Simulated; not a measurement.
### linear Na chain under tension and compression

The cell holds 1 atom: 1 Na. Its edges and angles: a = 7.500 Å, b = 7.500 Å, c = 3.370 Å, α = 90.0°, β = 90.0°, γ = 90.0°. Vacuum lies along a and b. The structure's axis is c.

```
method                           : DFT PBE, plane waves, PAW; relaxation of a chain's period (and 1 further level or step)
program                          : unnamed code
settings of one run              : cutoff 420 eV, 1×1×26 k-mesh, Fermi-Dirac occupations, smearing width 0.05 eV, collinear spin, starting moments 0.5 μB
cost                             : 11 runs, 2.8 min in all on 4 threads of Intel Xeon 6975P-C (Granite Rapids), shared host (the runs of this entry)
notes                            : Values taken over the cell’s volume include its vacuum. The program’s warnings: filled band counts differ across k points, negative dielectric reading and seeded moment not kept. The lead’s cell of one atom keeps the chain straight and evenly spaced; a zigzag or dimerised form may lie lower.
relaxed cell length              : 3.370 Å
conductance at period × 0.88     : 1.000 G₀
conductance at period × 1.0      : 1.000 G₀
conductance at period × 1.13     : 1.000 G₀
conductance at period × 1.3      : 1.000 G₀
absolute moment at period × 0.88 : 0 μB
absolute moment at period × 1.0  : 0 μB
absolute moment at period × 1.3  : 0 μB
```

No moment survives at any length. Transport is coherent and elastic here: the atoms are frozen, so scattering by vibrations plays no part.

[Logs are printed without paths, hosts, clocks, repeated set-up lines and the standing remarks that a program may print on its own settings, such as how far it seeks lower states.]

[Hosts, paths, dates, database ids (printed as entryN), source tags and the programs' standing remarks are cut or masked in the printed files.]
